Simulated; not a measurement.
**Simulated STM of Pt(110) with every second atom of each close-packed row removed**

What would an STM show on Pt(110) with every second atom of each close-packed row removed at several biases?

Program: an electronic-structure code. Level of theory: plane-wave DFT, r2SCAN, built-in PAW, in the first sound run; inputs show where later runs differ. Results are calculated unless marked as measured.

## (1) The structure

The cell holds 9 atoms: 9 Pt. Cell: a = 3.920 Å, b = 5.544 Å, c = 22.544 Å, α = 90.0°, β = 90.0°, γ = 90.0°. Vacuum lies along c.

## (2) Relaxation

The structure is relaxed first, because levels and dipoles at a surface follow the positions of the outer atoms.

The input, input.yaml:

```yaml
crystal:
  lattice:
    - [3.92, 0.0, 0.0]
    - [0.0, 5.5437171645, 0.0]
    - [0.0, 0.0, 22.5437171645]
  atoms:
    - { symbol: Pt, position: [0.0, 0.0, 0.3770451846] }
    - { symbol: Pt, position: [0.0, 0.5, 0.3770451846] }
    - { symbol: Pt, position: [0.5, 0.25, 0.4385225923] }
    - { symbol: Pt, position: [0.5, 0.75, 0.4385225923] }
    - { symbol: Pt, position: [0.0, 0.0, 0.5] }
    - { symbol: Pt, position: [0.0, 0.5, 0.5] }
    - { symbol: Pt, position: [0.5, 0.25, 0.5614774077] }
    - { symbol: Pt, position: [0.5, 0.75, 0.5614774077] }
    - { symbol: Pt, position: [0.0, 0.0, 0.6229548154] }
kpoints:
  mp_grid: { grid: [7, 5, 1] }
hamiltonian:
  xc: r2scan
scf:
  occupations: { method: fermi_dirac, width: 0.1 }
  convergence: { dr2_threshold: 1.0e-08 }
efield:
  axis: 3
  dipole_correction: true
  ramp_position: 0.97
  ramp_width: 0.06
relax:
  f_tol: 0.015
  max_steps: 90
  constraints: [{ sites: [0, 1, 2, 3] }]
output:
  write_potential: true
  write_density: true
  volumetric_format: npy
```

Run with:

```
$ dft run input.yaml --threads 4 --pin off --max-ram 6144MiB --backend cpu --events-out ev --progress --plain --runs-dir out
```

Numbers of over 12 decimals in the logs are rounded to 6 here.

The log of the run:

```text
Engine: dft, x86_64-unknown-linux-gnu
Pseudopotentials: kind: paw
Pseudopotential: Pt, paw, valence charge 18, recommended cutoff 500 eV (meta_gga), Pt.paw
Functional definition: r2SCAN
  parameter k0 = 0.174
  parameter k1 = 0.065
  parameter a1 = 4.9479
  exchange = r2scan_x(k0 = k0, k1 = k1, a1 = a1)
  correlation = r2scan_c
Crystal: 9 atoms, lattice volume = 489.906 Å³
Basis set: ecut = 500 eV, 12461 PW (Γ), exchange–correlation on 120×180×720 points (64 copies of the dense FFT grid, shifted against one another)
Bands: 98, of which v1, the nominal top of the filled ones, is band 81 counted from 1 (80 counted from 0)
Symmetry: 4 space group operations
Space group: Pmm2 (ITA 25), of the structure as read, at distance tolerance 7.9e-5 Å
k-points: 12 of 35
Non-local potential: Pt, projectors of the file, l = 0: 3, l = 1: 2, l = 2: 2, l = 3: 1
PAW form: soft (Blöchl's): semilocal exchange-correlation on the pseudo side does not see the compensation charge
PAW frozen core: Pt, regenerated for the run's functional (the file was generated under x = pbe(κ = 0.804, μ = 0.219515), c = pbe(β = 0.066725))
PAW one-centre angular grid: Pt, 590 points (default); XC on 160 Gauss nodes
Initial density: superposition of atomic densities (neutral atoms: chi_scale 0, normalization atom), corrected by the library's trained network
Initial wavefunctions: pseudopotential atomic-orbital guess
Functional: x = r2scan, c = r2scan; τ floored in thin density (d = 2e-4 eV/Å³)
SCF iter   1: F=—  HF=-112824.979241 eV  |F-HF|=—  |Δ(HF+E_count)|=         —  Δρ=1.01e-2  dr2=6.61e-1  dr2_τ=1.20e-1  ethr=1.77e-3  p=0.021 e·Å  D=7.85e-3 V/Å  ΔV_dip=-0.18 eV  dr2_dipole=4.72e-2  V_vac-E_F(+/−)=5.32/5.50 eV  ⟨swp⟩=7.6  Hψ=4986  notcnv=0  defer=33
efield: sawtooth ramp at fractional position 0.9700 (set: `efield.ramp_position`, or a place that a band, a saddle search or an elastic batch's reference lends), width 0.0600; the density the first Hamiltonian is built on has a dipole p = 0.021 e·Å; the dipole correction subtracts the counter field D = 7.85e-3 V/Å, which shifts the + side's vacuum level by -0.18 eV against the − side's; the planar-averaged density in the ramp window peaks in size at 1.1e-5 e/Å³
preconditioner: auto → LDOS  [metal: Δε(μ)=0.010 eV  Ē_g=7.070 eV  σ=0.100 eV  W_gap=0.02  n_scr=106 (ndim 8)  ℏωp=15.9 eV  f_vac=0.638  D(μ)=14.37/eV (n_scr^D=110)  β→1.0]
SCF iter   2: F=—  HF=-112825.072079 eV  |F-HF|=—  |Δ(HF+E_count)|=   9.28e-2  Δρ=7.67e-3  dr2=2.72e-1  dr2_τ=4.68e-2  ethr=4.08e-4  p=0.037 e·Å  D=1.37e-2 V/Å  ΔV_dip=-0.31 eV  dr2_dipole=1.76e-4  V_vac-E_F(+/−)=4.99/5.30 eV  ⟨swp⟩=3.3  Hψ=2818  notcnv=0  defer=52
SCF iter   3: F=—  HF=-112825.007849 eV  |F-HF|=—  |Δ(HF+E_count)|=   6.42e-2  Δρ=1.67e-3  dr2=4.36e-2  dr2_τ=2.11e-3  ethr=1.68e-4  p=0.031 e·Å  D=1.14e-2 V/Å  ΔV_dip=-0.26 eV  dr2_dipole=2.40e-3  V_vac-E_F(+/−)=5.08/5.34 eV  ⟨swp⟩=2.8  Hψ=2278  notcnv=0  defer=52
SCF iter   4: F=—  HF=-112825.006388 eV  |F-HF|=—  |Δ(HF+E_count)|=   1.46e-3  Δρ=8.96e-4  dr2=7.41e-3  dr2_τ=2.68e-4  ethr=2.69e-5  p=0.035 e·Å  D=1.28e-2 V/Å  ΔV_dip=-0.29 eV  dr2_dipole=1.11e-4  V_vac-E_F(+/−)=5.05/5.34 eV  ⟨swp⟩=2.0  Hψ=1762  notcnv=0  defer=52
SCF iter   5: F=—  HF=-112825.005553 eV  |F-HF|=—  |Δ(HF+E_count)|=   8.35e-4  Δρ=3.53e-4  dr2=1.94e-3  dr2_τ=5.25e-5  ethr=4.57e-6  p=0.035 e·Å  D=1.29e-2 V/Å  ΔV_dip=-0.29 eV  dr2_dipole=2.44e-8  V_vac-E_F(+/−)=5.03/5.32 eV  ⟨swp⟩=2.0  Hψ=1662  notcnv=0  defer=52
SCF iter   6: F=—  HF=-112825.005540 eV  |F-HF|=—  |Δ(HF+E_count)|=   1.29e-5  Δρ=1.37e-4  dr2=2.41e-4  dr2_τ=5.71e-6  ethr=1.20e-6  p=0.036 e·Å  D=1.32e-2 V/Å  ΔV_dip=-0.30 eV  dr2_dipole=1.67e-6  V_vac-E_F(+/−)=5.02/5.32 eV  ⟨swp⟩=2.3  Hψ=1626  notcnv=0  defer=52
SCF iter   7: F=—  HF=-112825.005523 eV  |F-HF|=—  |Δ(HF+E_count)|=   1.66e-5  Δρ=5.73e-5  dr2=3.45e-5  dr2_τ=1.20e-6  ethr=1.49e-7  p=0.036 e·Å  D=1.33e-2 V/Å  ΔV_dip=-0.30 eV  dr2_dipole=1.31e-6  V_vac-E_F(+/−)=5.02/5.32 eV  ⟨swp⟩=2.4  Hψ=1641  notcnv=0  defer=52
SCF iter   8: F=—  HF=-112825.005545 eV  |F-HF|=—  |Δ(HF+E_count)|=   2.18e-5  Δρ=2.24e-5  dr2=5.89e-6  dr2_τ=2.23e-7  ethr=2.13e-8  p=0.036 e·Å  D=1.33e-2 V/Å  ΔV_dip=-0.30 eV  dr2_dipole=1.09e-8  V_vac-E_F(+/−)=5.02/5.32 eV  ⟨swp⟩=2.0  Hψ=1621  notcnv=0  defer=52
SCF iter   9: F=—  HF=-112825.005303 eV  |F-HF|=—  |Δ(HF+E_count)|=   2.42e-4  Δρ=1.21e-5  dr2=1.38e-6  dr2_τ=2.97e-8  ethr=3.63e-9  p=0.036 e·Å  D=1.33e-2 V/Å  ΔV_dip=-0.30 eV  dr2_dipole=1.50e-8  V_vac-E_F(+/−)=5.02/5.32 eV  ⟨swp⟩=2.0  Hψ=1646  notcnv=0  defer=52
SCF iter  10: F=—  HF=-112825.005304 eV  |F-HF|=—  |Δ(HF+E_count)|=   7.05e-8  Δρ=6.53e-6  dr2=5.19e-7  dr2_τ=1.15e-8  ethr=8.54e-10  p=0.036 e·Å  D=1.33e-2 V/Å  ΔV_dip=-0.30 eV  dr2_dipole=3.37e-9  V_vac-E_F(+/−)=5.02/5.32 eV  ⟨swp⟩=2.1  Hψ=1628  notcnv=0  defer=52
SCF iter  11: F=—  HF=-112825.005304 eV  |F-HF|=—  |Δ(HF+E_count)|=   2.24e-8  Δρ=1.94e-6  dr2=3.57e-8  dr2_τ=1.74e-9  ethr=3.20e-10  p=0.036 e·Å  D=1.33e-2 V/Å  ΔV_dip=-0.30 eV  dr2_dipole=8.96e-10  V_vac-E_F(+/−)=5.02/5.32 eV  ⟨swp⟩=2.1  Hψ=1462  notcnv=0  defer=52
SCF iter  12: F=-112825.005304 eV  HF=-112825.005304 eV  |F-HF|=3.93e-10  |Δ(HF+E_count)|=   8.08e-9  Δρ=7.40e-7  dr2=4.99e-9  dr2_τ=2.08e-10  ethr=6.17e-12  p=0.036 e·Å  D=1.33e-2 V/Å  ΔV_dip=-0.30 eV  dr2_dipole=9.82e-11  V_vac-E_F(+/−)=5.02/5.32 eV  ⟨swp⟩=9.9  Hψ=8115  notcnv=0
SCF 1 converged in 12 iterations: F = -112825.005304 eV  dr2 = 4.99e-9
  greatest PAW one-centre occupation: 1.000 electrons in one spin orbital (limit 2), on the Pt atom at site 4 (counted from 0), in its partial waves of l = 0
relax step   1: F+E_penalty+E_count = -112825.00530355 eV  Δ(F+E_penalty+E_count) = +0.000e0 eV  max|allowed force component| = 1.785e0 eV/Å  Δτ_max = 0.0000 Å  (12 SCF iters, accepted)
Initial density: handed on by an earlier stage of this run
Initial wavefunctions: those handed on with the density
SCF iter   1: F=—  HF=-112823.578697 eV  |F-HF|=—  |Δ(HF+E_count)|=         —  Δρ=2.04e-2  dr2=1.03e1  dr2_τ=1.21e1  ethr=3.10e-3  p=0.036 e·Å  D=1.33e-2 V/Å  ΔV_dip=-0.30 eV  dr2_dipole=2.71e0  V_vac-E_F(+/−)=4.92/5.22 eV  ⟨swp⟩=4.2  Hψ=2635  notcnv=0  defer=52
[...]
SCF iter   9: F=-112825.367158 eV  HF=-112825.367158 eV  |F-HF|=4.22e-10  |Δ(HF+E_count)|=   7.96e-9  Δρ=5.85e-7  dr2=3.41e-9  dr2_τ=1.53e-10  ethr=6.17e-12  p=0.024 e·Å  D=8.94e-3 V/Å  ΔV_dip=-0.20 eV  dr2_dipole=1.66e-10  V_vac-E_F(+/−)=5.06/5.26 eV  ⟨swp⟩=9.4  Hψ=7845  notcnv=0
SCF 4 converged in 9 iterations: F = -112825.367158 eV  dr2 = 3.41e-9
relax step   4: F+E_penalty+E_count = -112825.36715791 eV  Δ(F+E_penalty+E_count) = -1.162e-3 eV  max|allowed force component| = 1.016e-2 eV/Å  Δτ_max = 0.0099 Å  (9 SCF iters, accepted)
NSCF: frozen V_eff on 12 k-points
the band table was solved once a step of the walk had ended and its energy, with any forces and stress, was formed, with the checks that follow a solve (6480 applications of the Hamiltonian). They found nothing against the state; the energy, forces and stress were not computed again (output.eigenvalues in the input reference)
iter 1 solved again at ethr=2.10e-12 eV; its pass at ethr=3.10e-3 eV (dr2=3.41e-9 eV) is discarded
SCF iter   1: F=—  HF=-112825.367158 eV  |F-HF|=—  |Δ(HF+E_count)|=         —  Δρ=5.85e-7  dr2=3.41e-9  dr2_τ=1.53e-10  ethr=2.10e-12  p=0.024 e·Å  D=8.94e-3 V/Å  ΔV_dip=-0.20 eV  dr2_dipole=1.66e-10  V_vac-E_F(+/−)=5.06/5.26 eV  ⟨swp⟩=1.9  Hψ=4162  notcnv=0
efield: sawtooth ramp at fractional position 0.9700 (kept from the solve that this one continues, or follows in the run), width 0.0600; the density the first Hamiltonian is built on has a dipole p = 0.024 e·Å; the dipole correction subtracts the counter field D = 8.94e-3 V/Å, which shifts the + side's vacuum level by -0.20 eV against the − side's; the planar-averaged density in the ramp window peaks in size at 1.5e-6 e/Å³
preconditioner: auto → LDOS  [metal: Δε(μ)=0.074 eV  Ē_g=7.097 eV  σ=0.100 eV  W_gap=0.18  n_scr=106 (ndim 8)  ℏωp=15.9 eV  f_vac=0.643  D(μ)=13.89/eV (n_scr^D=104)  β→1.0]
iter 2 met the thresholds in force, and the SCF goes on: an eigenvalue changes by 5.35 meV, over its tolerance of 3.16 meV (output.eigenvalues, Limitations)
SCF iter   2: F=-112825.367158 eV  HF=-112825.367158 eV  |F-HF|=3.35e-10  |Δ(HF+E_count)|=   2.10e-9  Δρ=4.04e-7  dr2=2.12e-9  dr2_τ=1.01e-10  ethr=2.10e-12  p=0.024 e·Å  D=8.93e-3 V/Å  ΔV_dip=-0.20 eV  dr2_dipole=4.95e-11  V_vac-E_F(+/−)=5.06/5.26 eV  ⟨swp⟩=9.0  Hψ=7482  notcnv=0
iter 3 met the thresholds in force, and the SCF goes on: an eigenvalue changes by 5.09 meV, over its tolerance of 3.16 meV (output.eigenvalues, Limitations)
SCF iter   3: F=-112825.367158 eV  HF=-112825.367158 eV  |F-HF|=8.44e-10  |Δ(HF+E_count)|=  2.91e-10  Δρ=2.30e-7  dr2=5.57e-10  dr2_τ=1.44e-11  ethr=1.31e-12  p=0.024 e·Å  D=8.93e-3 V/Å  ΔV_dip=-0.20 eV  dr2_dipole=2.59e-12  V_vac-E_F(+/−)=5.06/5.26 eV  ⟨swp⟩=6.7  Hψ=7022  notcnv=0
Mixer restart at iter 3: flushing history
SCF iter   4: F=-112825.367158 eV  HF=-112825.367158 eV  |F-HF|=3.83e-8  |Δ(HF+E_count)|=   4.86e-9  Δρ=1.70e-6  dr2=4.04e-8  dr2_τ=2.02e-9  ethr=1.00e-12  p=0.024 e·Å  D=8.93e-3 V/Å  ΔV_dip=-0.20 eV  dr2_dipole=3.27e-10  V_vac-E_F(+/−)=5.06/5.26 eV  ⟨swp⟩=2.0  Hψ=2130  notcnv=0  κ⁻¹=1.0e0(r=1)
SCF iter   5: F=-112825.367158 eV  HF=-112825.367158 eV  |F-HF|=1.73e-7  |Δ(HF+E_count)|=  7.57e-10  Δρ=1.54e-6  dr2=1.32e-7  dr2_τ=1.56e-9  ethr=1.00e-12  p=0.024 e·Å  D=8.93e-3 V/Å  ΔV_dip=-0.20 eV  dr2_dipole=4.31e-8  V_vac-E_F(+/−)=5.06/5.26 eV  ⟨swp⟩=2.0  Hψ=2030  notcnv=0  κ⁻¹=9.3e-2(r=2)
SCF iter   6: F=-112825.367158 eV  HF=-112825.367158 eV  |F-HF|=5.20e-9  |Δ(HF+E_count)|=   2.42e-9  Δρ=3.56e-7  dr2=4.51e-9  dr2_τ=8.36e-11  ethr=1.00e-12  p=0.024 e·Å  D=8.93e-3 V/Å  ΔV_dip=-0.20 eV  dr2_dipole=6.47e-10  V_vac-E_F(+/−)=5.06/5.26 eV  ⟨swp⟩=7.7  Hψ=7258  notcnv=0
SCF 5 converged in 6 iterations: F = -112825.367158 eV  dr2 = 4.51e-9
NSCF: frozen V_eff on 12 k-points
the band table was solved once a step of the walk had ended and its energy, with any forces and stress, was formed, with the checks that follow a solve (5110 applications of the Hamiltonian). They found nothing against the state; the energy, forces and stress were not computed again (output.eigenvalues in the input reference)
WARN: The output density's exchange-correlation potential varies sharply where the density is thin. Do not read a vacuum level from v_tot or v_xc, or from such a field of the output density. On a cell that repeats whose density bears no net charge and no dipole along the vacuum's axis use v_es (v_loc + v_h of the components); under efield.dipole_correction with no amplitude use v_es + v_field, which holds any externa [...]
SCF converged after 6 iterations
an eigenvalue changed by more than its tolerance at an iteration that met the thresholds in force, so the SCF went on 2 times, its first undamped step at iteration 3: the last check found none over its tolerance
Free energy (F): -112825.367158 eV
Harris-Foulkes:  -112825.367158 eV  (|F-HF|=5.20e-9)
Internal energy: -112824.918031 eV  (E = F + TS)
E sigma→0 (E₀):  -112825.142595 eV
Entropy (-TS):   -0.449127 eV (-49.903 meV/atom)
Fermi energy:    2.594010 eV
Dipole field:    D = 0.008913 V/Å  (p = 0.024131 e·Å, saw-weighted, corrected)
Work function:   Φ+ = 5.0610 eV   Φ− = 5.2619 eV
Levels:          The Fermi level and band energies are counted from a zero that moves with the ramp; work functions are not
--- Per-component energies (eV) ---
  E_band       = -4562.107779
  E_kinetic    = 5731.544733
  E_local      = -226860.028512  (includes V_loc(G=0)·N_el)
  E_nonlocal   = 1824.637082
  E_hartree    = 110127.300721
  E_xc         = -2240.796859
  E_vxc        = -3024.271093  (∫ρ·V_xc dr)
  E_paw        = -85321.522147  (= ΣΔE_a)
  E_vpaw       = -2683.758302  (= ΣTr[D̂ρ^β])
  E_aug_tail   = 0.001328  (compensation charges beyond the density's cutoff)
  E_vtau       = 194.706966  (kinetic-family band-sum trace: ∫τ·v_τ [+ j·A + Jᵃ·Aᵃ] dr)
  E_efield     = 0.000108  (sawtooth field / dipole correction)
  E_vefield    = 0.444284  (∫n·V_field dr)
  E_ewald      = 83916.028964
  E_core_change = -2.083450  (= ΣΔE_core)
  E_smearing   = -0.449127  (= −TS)
  E_closure    = 0.000000  (closes the sum)
  Σ components = -112825.367158   (vs F -112825.367158, Δ=0.00e0)
--- Forces (eV/Å), atoms counted from 1 ---
  atom   1  Pt     0.00000000     0.00000000     0.82645375
  atom   2  Pt     0.00000000     0.00000000     0.93344355
  atom   3  Pt     0.00000000     0.51676134    -0.87014191
  atom   4  Pt     0.00000000    -0.51676134    -0.87014191
  atom   5  Pt     0.00000000     0.00000000    -0.01017263
  atom   6  Pt     0.00000000     0.00000000    -0.00616884
  atom   7  Pt     0.00000000    -0.00672759    -0.00657546
  atom   8  Pt     0.00000000     0.00672759    -0.00657546
  atom   9  Pt     0.00000000     0.00000000     0.00988454
  max |Σ_I F_I| component: 5.64e-6 eV/Å
--- Band table (eV; the first three rows and the last of 12) ---
  k-point 0: bands = [... 77 lower, 2.4212, 2.4772, 2.5046, 2.7443, 2.9053, 2.9625, 3.6367, 4.4343, ... 13 higher]
  k-point 1: bands = [... 77 lower, 2.1723, 2.3985, 2.5714, 2.7405, 2.8197, 2.8473, 3.1404, 3.1888, ... 13 higher]
  k-point 2: bands = [... 77 lower, 1.9980, 2.0858, 2.2930, 2.3294, 2.4411, 2.7216, 2.8936, 3.2879, ... 13 higher]
  k-point 11: bands = [... 77 lower, 1.8996, 1.9743, 2.0104, 2.2934, 2.5449, 2.7084, 3.2340, 3.8392, ... 13 higher]
--- Relaxed structure (4 steps of the walk, 4 accepted, 0 SCFs on fresh bases) ---
  F+E_penalty+E_count = -112825.36715791 eV   max|allowed force component| = 1.016e-2 eV/Å
  atoms:
    - { symbol: Pt, position: [0.0, 0.0, 0.3770451846] }
    - { symbol: Pt, position: [0.0, 0.5, 0.3770451846] }
    - { symbol: Pt, position: [0.5, 0.25, 0.4385225923] }
    - { symbol: Pt, position: [0.5, 0.750000, 0.4385225923] }
    - { symbol: Pt, position: [0.0, 0.0, 0.496635] }
    - { symbol: Pt, position: [0.0, 0.5, 0.506975] }
    - { symbol: Pt, position: [0.5, 0.256021, 0.564869] }
    - { symbol: Pt, position: [0.5, 0.743979, 0.564869] }
    - { symbol: Pt, position: [0.0, 0.0, 0.612737] }
```

It took 1.8 min on 4 threads of AMD EPYC 9R14 (Zen 4), shared host; peak memory 2.5 GiB; 6.7 min of CPU time.

The steps of the relaxation:

```csv
step,energy less that of the first step (eV),largest force component (eV/Å)
1,0.0000,1.7852
2,-0.3259,0.7651
3,-0.3607,0.1574
4,-0.3619,0.0102
```

The run keeps the 4 symmetry operations that it works with, so distortions that break them were not tested.

The atoms that moved most (Å):

```csv
atom,dx,dy,dz,length
Pt9,0.000,0.000,-0.230,0.230
Pt6,0.000,0.000,0.157,0.157
Pt8,0.000,-0.033,0.076,0.083
Pt7,0.000,0.033,0.076,0.083
Pt5,0.000,0.000,-0.076,0.076
```

The relaxed structure:

```cif
data_structure
_symmetry_space_group_name_H-M 'P 1'
_symmetry_Int_Tables_number 1
_cell_length_a 3.9200
_cell_length_b 5.5437
_cell_length_c 22.5437
_cell_angle_alpha 90.000
_cell_angle_beta 90.000
_cell_angle_gamma 90.000
_cell_volume 489.91
loop_
_atom_site_label
_atom_site_type_symbol
_atom_site_fract_x
_atom_site_fract_y
_atom_site_fract_z
_atom_site_occupancy
Pt1 Pt 0.00000 0.00000 0.37705 1
Pt2 Pt 0.00000 0.50000 0.37705 1
Pt3 Pt 0.50000 0.25000 0.43852 1
Pt4 Pt 0.50000 0.75000 0.43852 1
Pt5 Pt 0.00000 0.00000 0.49664 1
Pt6 Pt 0.00000 0.50000 0.50698 1
Pt7 Pt 0.50000 0.25602 0.56487 1
Pt8 Pt 0.50000 0.74398 0.56487 1
Pt9 Pt 0.00000 0.00000 0.61274 1
```

This step gave:

```
energy at zero smearing        : -112825.1426 eV
work function, upper face      : 5.061 eV
work function, lower face      : 5.262 eV
dipole along the normal        : 0.02413 e·Å
step between the vacuum levels : -0.2009 eV
```

The relaxation took 4 steps and lowered the energy by 0.36 eV; the largest force on the free atoms ends at 0.010 eV/Å.

The work function of the upper face is 5.06 eV.

(Part 1 of 3 ends here.)

[Logs are printed without paths, hosts, clocks, repeated set-up lines and the standing remarks that a program may print on its own settings, such as how far it seeks lower states.]

[Hosts, paths, dates, database ids (printed as entryN), source tags and the programs' standing remarks are cut or masked in the printed files.]
